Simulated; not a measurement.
Records of electronic-structure calculations.

```xyz
8
Lattice="2.740 2.740 0.000 -2.807 2.807 0.000 0.000 0.000 10.790" Properties=species:S:1:pos:R:3 pbc="T T T" subject="Lattice dynamics of (ZnS)2(CuCl)2 [001] superlattice, started as zinc blende" method="DFT PBE, scalar-relativistic, plane waves, PAW" program="unnamed code" settings_of_one_run="cutoff 420 eV, 8×8×4 k-mesh, fixed occupations" cost="1 run, 3.8 min in all on 8 threads of Arm Neoverse V2, shared host (the runs of this entry)" notes="The structure was built from a prototype and need not be the compound’s stable phase. This run has no spin polarisation, although Cu can carry a moment. The starting cell was built on a prototype and not taken from a measurement, so the phase need not exist. These are harmonic frequencies at zero temperature: anharmonic shifts, linewidths and thermal expansion are left out." space_group_within_0p01_a="Pmm2" volume_per_atom="20.8 Å³" gap_on_the_k_mesh="0.461 eV" highest_optical_mode_at_the_zone_centre_no_lo_to_term="375 cm⁻¹" lowest_optical_zone_centre_mode="-46.3 cm⁻¹" imaginary_modes_at_gamma_the_only_wavevector_solved="yes"
Cl    1.370    1.370    6.847
Cl    1.337    4.144    9.522
Cu    0.000    0.000    5.014
Cu   -0.034    2.774    7.850
S     1.370    1.370    1.399
S     1.337    4.144    4.094
Zn    0.000    0.000    0.195
Zn   -0.034    2.774    2.845
```

[Logs are printed without paths, hosts, clocks, repeated set-up lines and the standing remarks that a program may print on its own settings, such as how far it seeks lower states.]

[Hosts, paths, dates, database ids (printed as entryN), source tags and the programs' standing remarks are cut or masked in the printed files.]
